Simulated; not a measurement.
Records of electronic-structure calculations.

```
The 1T-PdTe2 bilayer (AA) between two gates
1.0
     4.00209    0.00000    0.00000
    -2.00104    3.46591    0.00000
     0.00000    0.00000   46.33016
Te Pd
4 2
Direct
  0.66667 0.33333 0.41442
  0.33333 0.66667 0.47441
  0.66667 0.33333 0.52559
  0.33333 0.66667 0.58558
  0.00000 0.00000 0.44490
  0.00000 0.00000 0.55510
# method: plane-wave DFT, PBE-D3(BJ), built-in PAW (and 2 further levels or steps)
# program: unnamed code
# settings of one run: cutoff 420 eV, 24×24×1 k-mesh, Fermi-Dirac occupations, smearing width 0.02585 eV, 2 layers, stack 1T-PdTe2 bilayer (AA), gates two, opposite, displacement field 0, PAW set soft 2, distance from the layer to a gate 5 Å
# cost: 8 runs, 23 min in all on 4 threads of Arm Neoverse V1, shared host (the runs of this entry)
# notes: The program’s warnings: xc potential rough in thin density. The main runs have no spin polarisation; a magnetic state could lie lower and would change these results. Spin-orbit coupling is left out, which matters for the bands of elements this heavy.
# gap with uncharged gates: none
# electrostatic distance between the gates: 7.38 Å
# geometric distance between the gates: 17.9 Å
# gap at 3.62 V/nm: none
```

[Logs are printed without paths, hosts, clocks, repeated set-up lines and the standing remarks that a program may print on its own settings, such as how far it seeks lower states.]

[Hosts, paths, dates, database ids (printed as entryN), source tags and the programs' standing remarks are cut or masked in the printed files.]

[Maps of the electrostatic potential energy from the program leave out the sawtooth potential of an applied field or a dipole correction, so their vacuum need not be flat; planar profiles and work functions include it.]
